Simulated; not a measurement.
# Simulated STM of Fe(321), part 2 of 3

What would an STM show on Fe(321) at several biases?

Plane-wave DFT, PBE-D3(BJ), built-in PAW (the session's first sound run).

So far, work function, upper face (eV): step 2 (relaxation) 4.32.

## Step 3: Images and spectra

This step: plane-wave DFT, PBE-D3(BJ), built-in PAW; Tersoff-Hamann images.

In the Tersoff-Hamann model the current follows the density of the states between the Fermi level and the bias, at the tip's place. That density is a faint tail, so the mesh is dense, empty bands are added and converged tightly, and narrow windows give the spectrum.

The input, input.yaml:

```yaml
crystal:
  lattice:
    - [2.48549291, 0.0, 0.0]
    - [-0.82849764, 6.1999086, 0.0]
    - [0.0, 0.0, 24.6703976429]
  atoms:
    - { symbol: Fe, position: [0.64285714, 0.92857143, 0.3445424805], spin: 2.5 }
    - { symbol: Fe, position: [0.85714286, 0.57142857, 0.3756339844], spin: 2.5 }
    - { symbol: Fe, position: [0.07142857, 0.21428571, 0.4067254883], spin: 2.5 }
    - { symbol: Fe, position: [0.2880756643, 0.8582255881, 0.4349053306], spin: 2.5 }
    - { symbol: Fe, position: [0.5033805321, 0.5006176476, 0.4653197208], spin: 2.5 }
    - { symbol: Fe, position: [0.7073842929, 0.1413281237, 0.4967024277], spin: 2.5 }
    - { symbol: Fe, position: [0.9219459805, 0.7853894065, 0.5267398352], spin: 2.5 }
    - { symbol: Fe, position: [0.1444453664, 0.4278263309, 0.5557732431], spin: 2.5 }
    - { symbol: Fe, position: [0.330456809, 0.0673051557, 0.5880540344], spin: 2.5 }
    - { symbol: Fe, position: [0.5745910144, 0.713294818, 0.6171208779], spin: 2.5 }
    - { symbol: Fe, position: [0.8174995851, 0.3553007254, 0.6433270903], spin: 2.5 }
magnetization:
  spin_polarized: true
kpoints:
  mp_grid: { grid: [24, 10, 1] }
hamiltonian:
  xc: pbe
  dispersion: d3bj
scf:
  occupations: { method: fermi_dirac, width: 0.05 }
  convergence: { dr2_threshold: 1.0e-09 }
  n_extra_bands: 23
efield:
  axis: 3
  dipole_correction: true
  ramp_position: 0.97
  ramp_width: 0.06
output:
  band_densities:
    - { e_range: [-0.05, 0] }
    - { e_range: [-0.4, 0] }
    - { e_range: [-1.2, 0] }
    - { e_range: [0, 0.05] }
    - { e_range: [0, 0.4] }
    - { e_range: [0, 1.2] }
    - { e_range: [-2.0, -1.8] }
    - { e_range: [-1.8, -1.6] }
    - { e_range: [-1.6, -1.4] }
    - { e_range: [-1.4, -1.2] }
    - { e_range: [-1.2, -1.0] }
    - { e_range: [-1.0, -0.8] }
    - { e_range: [-0.8, -0.6] }
    - { e_range: [-0.6, -0.4] }
    - { e_range: [-0.4, -0.2] }
    - { e_range: [-0.2, 0.0] }
    - { e_range: [0.0, 0.2] }
    - { e_range: [0.2, 0.4] }
    - { e_range: [0.4, 0.6] }
    - { e_range: [0.6, 0.8] }
    - { e_range: [0.8, 1.0] }
    - { e_range: [1.0, 1.2] }
    - { e_range: [1.2, 1.4] }
    - { e_range: [1.4, 1.6] }
    - { e_range: [1.6, 1.8] }
    - { e_range: [1.8, 2.0] }
  band_residual_tolerance: 0.0001
  dos: { projected: true, e_range: [-5, 4] }
  write_potential: true
  write_density: true
  volumetric_format: npy
```

Run with:

```bash
$ dft run input.yaml --threads 4 --pin off --max-ram 6144MiB --backend cpu --events-out ev --progress --plain --runs-dir out
```

Numbers of over 12 decimals in the logs are rounded to 6 here.

Output:

```text
Warning: the band count 111 (scf.n_extra_bands) hosts the net moment |M| = 27.5000 μB (N_el = 176) but caps the reachable moment at 2·n_bands − N_el = 46.0000 μB, below the 123 bands that the automatic rule leaves for it — a moment growing past the seed, or the majority channel's smearing tail, pins there with fewer empty majority states than that count leaves; raise or omit scf.n_extra_bands unless the cap is intended
[...]
Crystal: 11 atoms, lattice volume = 380.167 Å³
Basis set: ecut = 420 eV, 7441 PW (Γ)
Bands: 111, of which v1, the nominal top of the filled ones, is band 88 counted from 1 (87 counted from 0)
Symmetry: 1 space group operations
k-points: 122 of 240 (time reversal used)
[...]
Starting moments: Σ|m| = 27.5 μB on 11 of 11 sites
[...]
SCF iter   1: F=—  HF=-49280.183719 eV  |F-HF|=—  |Δ(HF+E_count)|=         —  Δρ=4.59e-2 (↑2.52e-2 ↓4.59e-2)  dr2=2.71e1  dr2_m=3.07e0  M=27.085 μB ∫|m|=27.340 μB  β_m=1.00  ethr=3.10e-3  p=-0.000 e·Å  D=-6.31e-7 V/Å  ΔV_dip=0.00 eV  dr2_dipole=3.80e-2  V_vac-E_F(+/−)=7.41/7.41 eV  ⟨swp⟩=20.1  Hψ=145147  notcnv=0  defer=76
[...]
SCF iter  18: F=-49282.963755 eV  HF=-49282.963755 eV  |F-HF|=9.17e-10  |Δ(HF+E_count)|=  3.42e-10  Δρ=1.85e-7 (↑1.07e-7 ↓1.85e-7)  dr2=6.40e-10  dr2_m=3.27e-11  M=27.589 μB ∫|m|=28.760 μB  ethr=1.00e-12  p=-0.006 e·Å  D=-3.03e-3 V/Å  ΔV_dip=0.07 eV  dr2_dipole=1.33e-10  V_vac-E_F(+/−)=4.31/4.23 eV  ⟨swp⟩=18.7  Hψ=106385  notcnv=0
[...]
SCF 1 converged in 18 iterations: F = -49282.963755 eV  dr2 = 6.40e-10
[...]
solved again in the potential of the output density, not every published eigenvalue holds within its bar: in spin ↑, 985 eigenvalues moved, the lowest at band 0; the one that moved furthest (k=121, band 0), published at -84.968 eV, moved by 0.00019 eV, against a bar of 0.00012 eV; in spin ↓, 375 eigenvalues moved, the lowest at band 5; the one that moved furthest (k=121, band 7), published at -81.746 eV, moved by 0.0 [...]
WARN: The input density's exchange-correlation potential varies sharply where the density is thin. Do not read a vacuum level from v_tot or v_xc, or from such a field of the output density. On a cell that repeats whose density bears no net charge and no dipole along the vacuum's axis use v_es (v_loc + v_h of the components); under efield.dipole_correction with no amplitude use v_es + v_field, which holds any external [...]
NSCF: frozen V_eff on 122 k-points
efield: sawtooth ramp at fractional position 0.9700 (kept from the solve that this one continues, or follows in the run), width 0.0600; the density the first Hamiltonian is built on has a dipole p = -0.006 e·Å; the dipole correction subtracts the counter field D = -3.03e-3 V/Å, which shifts the + side's vacuum level by +0.07 eV against the − side's; the planar-averaged density in the ramp window peaks in size at 5.5e-6 e/Å³
SCF converged after 18 iterations
the last check of whether an eigenvalue changes by more than its tolerance under the output density was not made (no_room)
Magnetization: 27.5894 μB (101.7947 up, 74.2053 down)
Absolute magnetization: 28.7609 μB (∫|ρ↑−ρ↓|, with the PAW one-centre terms)
[...]
Per-site moments (μB) at R_I (Å): [(2.793370, 0.996692), (2.656243, 0.990142), (2.465748, 0.997274), (2.379924, 0.996692), (2.277018, 0.990142), (2.329175, 0.997274), (2.299749, 0.994913), (2.320203, 0.961580), (2.461297, 1.006557), (2.663784, 0.994913), (2.692313, 0.961580)]
Free energy (F): -49282.963755 eV
[...]
Internal energy: -49282.849372 eV  (E = F + TS)
E sigma→0 (E₀):  -49282.906564 eV
Entropy (-TS):   -0.114383 eV (-10.398 meV/atom)
Fermi energy:    3.335704 eV
Dipole field:    D = -0.003023 V/Å  (p = -0.006352 e·Å, saw-weighted, corrected)
Work function:   Φ+ = 4.3070 eV   Φ− = 4.2324 eV
[...]
--- Band table (eV; the first three rows and the last of 244) ---
  k-point 0 ↑: bands = [... 84 lower, 2.0503, 2.0557, 2.1193, 2.1348, 2.1967, 2.2237, 2.2386, 2.2554, ... 19 higher]
  k-point 1 ↑: bands = [... 84 lower, 2.0366, 2.0561, 2.1296, 2.1605, 2.1945, 2.2092, 2.2295, 2.2727, ... 19 higher]
  k-point 2 ↑: bands = [... 84 lower, 2.0476, 2.0796, 2.1547, 2.1593, 2.1943, 2.2096, 2.2327, 2.2624, ... 19 higher]
  k-point 121 ↓: bands = [... 84 lower, 4.9106, 4.9228, 4.9382, 5.1302, 5.2313, 5.2907, 5.4368, 5.4821, ... 19 higher]
--- Band densities, each state counted as filled ---
  window                                       electrons  max residual (eV)  cut levels
  e_range: [-0.05, 0]                0.433333 + 0.412500             3.2e-6           0
  e_range: [-0.4, 0]                 3.645833 + 3.337500             4.1e-6           0
  e_range: [-1.2, 0]               16.100000 + 12.954167             4.8e-6           0
  e_range: [0, 0.05]                 0.266667 + 0.366667             5.2e-6           0
  e_range: [0, 0.4]                  1.045833 + 2.195833             7.3e-6           0
  e_range: [0, 1.2]                  2.645833 + 8.629167             4.7e-6           0
  e_range: [-2, -1.8]                1.566667 + 0.900000             2.7e-6           0
  e_range: [-1.8, -1.6]              2.254167 + 1.154167             2.8e-6           0
  e_range: [-1.6, -1.4]              3.033333 + 2.404167             2.8e-6           0
  e_range: [-1.4, -1.2]              3.875000 + 2.470833             2.8e-6           0
  e_range: [-1.2, -1]                4.570833 + 2.654167             2.8e-6           0
  e_range: [-1, -0.8]                4.100000 + 2.787500             3.0e-6           0
  e_range: [-0.8, -0.6]              2.108333 + 2.120833             3.7e-6           0
  e_range: [-0.6, -0.4]              1.675000 + 2.054167             3.6e-6           0
  e_range: [-0.4, -0.2]              1.683333 + 1.900000             3.6e-6           0
  e_range: [-0.2, 0]                 1.962500 + 1.437500             4.1e-6           0
  e_range: [0, 0.2]                  0.691667 + 1.241667             5.2e-6           0
  e_range: [0.2, 0.4]                0.354167 + 0.954167             7.3e-6           0
  e_range: [0.4, 0.6]                0.366667 + 1.079167             1.0e-5           0
  e_range: [0.6, 0.8]                0.433333 + 1.500000             5.3e-6           0
  e_range: [0.8, 1]                  0.312500 + 1.687500             4.3e-6           0
  e_range: [1, 1.2]                  0.487500 + 2.166667             4.7e-6           0
  e_range: [1.2, 1.4]                0.329167 + 2.579167             6.5e-6           0
  e_range: [1.4, 1.6]                0.370833 + 3.525000             6.1e-6           0
  e_range: [1.6, 1.8]                0.370833 + 3.350000             5.6e-6           0
  e_range: [1.8, 2]                  0.416667 + 3.720833             5.6e-6           0
```

It took 38 min on 4 threads of Arm Neoverse N1, shared host; peak memory 4.7 GiB; 2.5 h of CPU time.

The column dr2 measures how far the density is from self-consistency, as an energy; F and HF (Harris–Foulkes) agree once it is small.

Numbers from this step:

```
energy at zero smearing        : -49282.9066 eV
total moment                   : 27.59 μB
work function, upper face      : 4.307 eV
work function, lower face      : 4.232 eV
dipole along the normal        : -0.006352 e·Å
decay constant at -0.05 V      : 1.114 Å⁻¹
decay constant at -0.4 V       : 1.117 Å⁻¹
decay constant at -1.2 V       : 1.151 Å⁻¹
decay constant at +0.05 V      : 1.106 Å⁻¹
decay constant at +0.4 V       : 1.075 Å⁻¹
decay constant at +1.2 V       : 1.014 Å⁻¹
step between the vacuum levels : 0.07458 eV
```

Tip height over the top atom over a1 and a2. Constant current at the density 2.426e-06 e/Å^3, sample bias +0.05 V, tip polarisation 0.4 along the up spin.

Ten even steps from '0' (3.69 Å) to '9' (4.18 Å):
```
000000000000000000
000000000000000000
000000000000000000
111111111111111111
333333333333333333
444444444444444444
555555555555555555
666666666666666666
777777777777777777
888888888888888888
999999999999999999
999999999999999999
999999999999999999
999999999999999999
999999999999999999
888888888888888888
777777777777777777
666666666666666666
555555555555555555
333333333333333333
222222222222222222
111111111111111111
000000000000000000
```
Columns: a1 from 0 to 0.944; rows upwards: a2 from 0 to 0.978.

Tip height over the top atom over a1 and a2. Constant current at the density 4.071e-04 e/Å^3, sample bias -0.4 V.

Ten even steps from '0' (2.01 Å) to '9' (2.75 Å):
```
000000000000000000
000000000000000000
000000000000000000
001111100000000000
222222222111111111
333333333333333333
444444444444444444
555555555555555555
777777777777766666
777777777777777777
888888888888888888
999999999999999999
999999999999999999
999999999999999999
999999999999999999
999999999999999999
888888899999999888
777777888888888877
666666667777766666
555555555555555555
333333333333333333
222222222222222222
000111111110000000
```
Columns: a1 from 0 to 0.944; rows upwards: a2 from 0 to 0.978.

Tip height over the top atom over a1 and a2. Constant current at the density 1.543e-05 e/Å^3, sample bias -0.4 V.

Values in Å, 12 rows by 16 columns, each cell a mean:
```
3.72 3.72 3.72 3.72 3.72 3.72 3.72 3.72 3.72 3.72 3.72 3.72 3.72 3.72 3.72 3.72
3.72 3.72 3.72 3.72 3.72 3.72 3.72 3.72 3.72 3.72 3.72 3.72 3.72 3.72 3.72 3.72
3.80 3.80 3.81 3.81 3.81 3.81 3.81 3.81 3.80 3.80 3.80 3.80 3.80 3.80 3.80 3.80
3.93 3.93 3.93 3.93 3.93 3.93 3.93 3.93 3.93 3.93 3.93 3.93 3.93 3.93 3.93 3.93
4.04 4.04 4.04 4.04 4.04 4.04 4.04 4.04 4.04 4.04 4.04 4.04 4.04 4.04 4.04 4.04
4.12 4.12 4.12 4.12 4.12 4.12 4.12 4.12 4.12 4.12 4.12 4.12 4.12 4.12 4.12 4.12
4.17 4.17 4.17 4.17 4.17 4.17 4.17 4.17 4.17 4.17 4.17 4.17 4.17 4.17 4.17 4.17
4.17 4.17 4.17 4.17 4.17 4.17 4.17 4.17 4.17 4.17 4.17 4.17 4.17 4.17 4.17 4.17
4.12 4.12 4.12 4.12 4.12 4.12 4.12 4.12 4.12 4.12 4.12 4.12 4.12 4.12 4.12 4.12
4.03 4.03 4.03 4.03 4.03 4.03 4.04 4.04 4.04 4.04 4.04 4.04 4.03 4.03 4.03 4.03
3.91 3.91 3.91 3.91 3.91 3.91 3.91 3.91 3.91 3.91 3.91 3.91 3.91 3.91 3.91 3.91
3.78 3.78 3.78 3.78 3.78 3.79 3.79 3.79 3.79 3.79 3.79 3.78 3.78 3.78 3.78 3.78
```
Columns: a1 from 0 to 0.944; rows upwards: a2 from 0 to 0.978.

Tip height over the top atom over a1 and a2. Constant current at the density 2.865e-05 e/Å^3, sample bias -1.2 V, tip polarisation 0.4 along the up spin.

Ten even steps from '0' (3.70 Å) to '9' (4.18 Å):
```
000000000000000000
000000000000000000
000000000000000000
000000000000000000
111111111111111111
222222222222222222
333333333333333333
555555555555555555
666666666666666666
777777777777777777
888888888888888888
999999999999999999
999999999999999999
999999999999999999
999999999999999999
999999999999999999
888888888899999988
888888888888888888
666666666677777666
555555555555555555
444444444444444444
222222222222222222
111111111111111111
```
Columns: a1 from 0 to 0.944; rows upwards: a2 from 0 to 0.978.

Density over a1 and a2. Constant height 4 Å over the top atom, sample bias +0.05 V, tip polarisation 0.4 along the up spin.

Ten even steps from '_' (1.31 × 1e-6 e/Å³) to '@' (3.69 × 1e-6 e/Å³):
```
____________________________________
____________________________________
____________________________________
____________________________________
....................................
::::::::::::::::::::::::::::::::::::
====================================
++++++++++++++++++++++++++++++++++++
************************************
######################%%%%##########
%%%%%%%%%%%%%%%%%%%%%%@@@@@@@@@@%%%%
@@@@@@@@@@@@@@@@@@@@@@@@@@@@@@@@@@@@
@@@@@@@@@@@@@@@@@@@@@@@@@@@@@@@@@@@@
@@@@@@@@@@@@@@@@@@@@@@@@@@@@@@@@@@@@
@@%%%%%%@@@@@@@@@@@@@@@@@@@@@@@@@@@@
##############%%%%%%%%%%%%%%%%%%####
************************************
++++++++++++++++++++++++++++++++++++
------------------------------------
::::::::::::::::::::::::::::::::::::
....................................
____________________________________
____________________________________
```
Columns: a1 from 0 to 0.944; rows upwards: a2 from 0 to 0.978.

Local density of states 4 A over the top atom against energy, zero at the Fermi level; values in e/(Å³ eV):

| energy (eV) | mean over the cell | over Fe (atom 11) |
| --- | --- | --- |
| -1.90 | 5.3e-6 | 8.7e-6 |
| -1.70 | 7.5e-6 | 1.3e-5 |
| -1.50 | 9.6e-6 | 1.5e-5 |
| -1.30 | 1.3e-5 | 2.0e-5 |
| -1.10 | 1.1e-5 | 1.8e-5 |
| -0.90 | 1.4e-5 | 1.8e-5 |
| -0.70 | 1.6e-5 | 2.2e-5 |
| -0.50 | 1.9e-5 | 2.5e-5 |
| -0.30 | 2.3e-5 | 3.1e-5 |
| -0.10 | 5.5e-5 | 8.3e-5 |
| -0.03 | 5.6e-5 | 8.4e-5 |
| 0.03 | 5.5e-5 | 7.5e-5 |
| 0.10 | 4.3e-5 | 5.8e-5 |
| 0.30 | 5.2e-5 | 7.4e-5 |
| 0.50 | 5.2e-5 | 8.0e-5 |
| 0.70 | 9.0e-5 | 1.5e-4 |
| 0.90 | 7.5e-5 | 1.3e-4 |
| 1.10 | 1.6e-4 | 2.7e-4 |
| 1.30 | 1.6e-4 | 2.7e-4 |
| 1.50 | 1.3e-4 | 2.1e-4 |
| 1.70 | 9.7e-5 | 1.5e-4 |
| 1.90 | 1.2e-4 | 1.9e-4 |

The spin polarisation of the vacuum states at 4 A by energy, zero at the Fermi level:

| energy (eV) | mean over the cell | over Fe (atom 11) |
| --- | --- | --- |
| -1.90 | 0.865 | 0.853 |
| -1.70 | 0.898 | 0.901 |
| -1.50 | 0.730 | 0.776 |
| -1.30 | 0.557 | 0.699 |
| -1.10 | 0.306 | 0.587 |
| -0.90 | -0.0246 | 0.328 |
| -0.70 | -0.0840 | 0.153 |
| -0.50 | 0.0184 | 0.263 |
| -0.30 | -0.0153 | 0.244 |
| -0.10 | 0.208 | 0.323 |
| -0.03 | -0.0625 | 0.0266 |
| 0.03 | -0.282 | -0.186 |
| 0.10 | -0.149 | 0.0143 |
| 0.30 | -0.370 | -0.330 |
| 0.50 | -0.289 | -0.251 |
| 0.70 | -0.260 | -0.222 |
| 0.90 | -0.206 | -0.212 |
| 1.10 | 0.0653 | 0.0491 |
| 1.30 | -0.0741 | -0.0977 |
| 1.50 | 0.0983 | 0.0434 |
| 1.70 | 0.134 | 0.0486 |
| 1.90 | 0.363 | 0.311 |

States from -0.4 to 0 eV. The planar mean of the window's density by height over the top atom:

| height over the top atom (Å) | planar mean of the window's density (e/Å³) |
| --- | --- |
| 1.50 | 0.00311 |
| 1.75 | 0.00191 |
| 2.00 | 0.00115 |
| 2.25 | 6.9e-4 |
| 2.50 | 4.1e-4 |
| 2.75 | 2.4e-4 |
| 3.00 | 1.4e-4 |
| 3.25 | 8.1e-5 |
| 3.50 | 4.7e-5 |
| 3.75 | 2.7e-5 |
| 4.00 | 1.5e-5 |
| 4.25 | 8.8e-6 |
| 4.50 | 5.0e-6 |
| 4.75 | 2.8e-6 |
| 5.00 | 1.6e-6 |
| 5.25 | 9.1e-7 |
| 5.50 | 5.1e-7 |
| 5.75 | 2.9e-7 |
| 6.00 | 1.6e-7 |
| 6.25 | 9.3e-8 |
| 6.50 | 5.2e-8 |
| 6.75 | 3.0e-8 |
| 7.00 | 1.7e-8 |

Projected DOS per atom over height of the atomic layer and energy from the Fermi level. Layers: Fe Fe Fe Fe Fe Fe Fe Fe Fe Fe Fe from below.

Values in states/eV, 22 rows by 11 columns, each cell a mean:
```
1.31 1.80 1.98 2.03 1.98 2.25 2.14 2.11 1.88 1.75 1.48
1.86 1.80 1.46 1.79 1.65 1.29 1.56 1.74 1.42 1.66 1.69
1.74 1.42 1.21 1.40 1.23 1.21 1.23 1.31 1.26 1.45 1.61
1.31 1.14 0.88 0.78 0.83 0.83 0.81 0.82 0.91 1.18 1.31
1.21 0.84 0.71 0.53 0.57 0.57 0.55 0.53 0.73 0.86 1.10
0.96 0.66 0.56 0.41 0.42 0.42 0.40 0.38 0.54 0.65 0.84
1.24 1.07 1.08 0.90 1.14 1.04 1.08 0.98 1.12 1.11 1.29
1.44 1.57 1.60 1.47 1.49 1.83 1.58 1.39 1.62 1.68 1.50
1.75 1.74 1.90 1.68 1.70 1.83 1.80 1.70 1.87 1.73 1.77
2.21 2.61 3.25 3.29 3.59 3.49 3.61 3.44 3.11 2.49 2.31
2.51 3.21 3.06 3.15 2.79 2.45 2.68 2.94 3.15 3.05 2.74
2.51 2.16 1.84 1.75 1.63 1.64 1.67 1.77 1.91 2.25 2.45
1.65 1.37 1.07 0.81 0.85 0.90 0.83 0.78 1.08 1.37 1.54
1.88 1.58 1.36 1.08 1.24 1.29 1.21 1.01 1.34 1.61 1.80
2.20 1.72 1.75 1.69 1.67 1.53 1.68 1.66 1.81 1.82 2.09
1.95 1.61 1.48 1.37 1.35 1.46 1.42 1.46 1.41 1.60 1.76
1.79 1.82 1.76 1.80 1.92 1.85 1.86 1.82 1.75 1.73 1.68
0.83 0.74 0.82 0.82 0.86 0.90 0.87 0.84 0.83 0.78 0.89
0.71 0.85 0.78 0.83 0.76 0.75 0.76 0.77 0.75 0.84 0.71
0.77 0.87 0.93 1.26 1.04 1.03 1.00 1.24 0.92 0.85 0.80
0.45 0.50 0.59 0.83 0.85 0.81 0.83 0.89 0.60 0.51 0.50
0.25 0.30 0.35 0.39 0.45 0.46 0.44 0.42 0.36 0.31 0.28
```
Columns: height of the atomic layer (Å) from 8.5 to 15.9 (not evenly spaced); rows upwards: energy from the Fermi level (eV) from -4.97 to 2.1.

Site moment by atom:

| atom | site moment (μB) |
| --- | --- |
| Fe1 | 2.79 |
| Fe2 | 2.66 |
| Fe3 | 2.47 |
| Fe4 | 2.38 |
| Fe5 | 2.28 |
| Fe6 | 2.33 |
| Fe7 | 2.30 |
| Fe8 | 2.32 |
| Fe9 | 2.46 |
| Fe10 | 2.66 |
| Fe11 | 2.69 |

Spin density in the cb plane at fractional x = 0.575, with atoms of Fe within 0.2 Å of it.

Ten even steps from '0' (0.0 e/Å³) to '9' (4.7 e/Å³), each cell a mean:
```
00000000038400000000000000000000000000000000
00000000038400000000000000000000000000000000
00000000012100000000000000000000000000000000
00000000000000000000000000003410000000000000
00000000000000000000000000018930000000000000
00000000000000000000000000015520000000000000
00000000000000000010000000000000000000000000
00000000000000000154100000000000000000000000
00000000000000000275100000000000000000000000
00000000000000000121000000000000000000000000
00000000000000000000000000000011000000000000
00000000000000000000000000000011000000000000
00000000000000000000000000000000000000000000
00000000000000000001220000000000000000000000
00000000000000000001440000000000000000000000
00000000000000000000220000110000000000000000
00000000011100000000000000000000000000000000
```
Columns run along c (16.0 Å, from fractional 0.20 to 0.85 of the cell), rows up along b (6.3 Å). Atoms in or near the plane, at fractional coordinates: Fe at (0.34, 0.93), Fe at (0.47, 0.50), Fe at (0.62, 0.71).

Band density in the cb plane at fractional x = 0.575, with atoms of Fe within 0.2 Å of it.

Ten steps, logarithmic in the rise over the least value, from '0' (0.00 Å⁻³) to '9' (0.10 Å⁻³), each cell a mean:
```
00000012369852222321111101233211000000000000
00000012379852244421111111122221100000000000
00000012257521235410013211123432100000000000
00000011234321112210023321147752110000000000
00000011233321001111123221259964210000000000
00000001223321111122111111147864211000000000
00000001122343212466311000124543221000000000
00000000112454224798520001111233321100000000
00000000112332124899520112101233321100000000
00000000011222112477410122101344332100000000
00000000011222111233210111111466532100000000
00000000001112211111211111011466532100000000
00000000011112221113431110012333321100000000
00000000011112221114774211123222211000000000
00000000112221111125996313454321110000000000
00000001134321100125765213664221100000000000
00000011257521101123432112453211100000000000
```
Columns run along c (16.0 Å, from fractional 0.20 to 0.85 of the cell), rows up along b (6.3 Å). Atoms in or near the plane, at fractional coordinates: Fe at (0.34, 0.93), Fe at (0.47, 0.50), Fe at (0.62, 0.71).

(Continued in part 3 of 3.)

[Logs are printed without paths, hosts, clocks, repeated set-up lines and the standing remarks that a program may print on its own settings, such as how far it seeks lower states.]

[Hosts, paths, dates, database ids (printed as entryN), source tags and the programs' standing remarks are cut or masked in the printed files.]
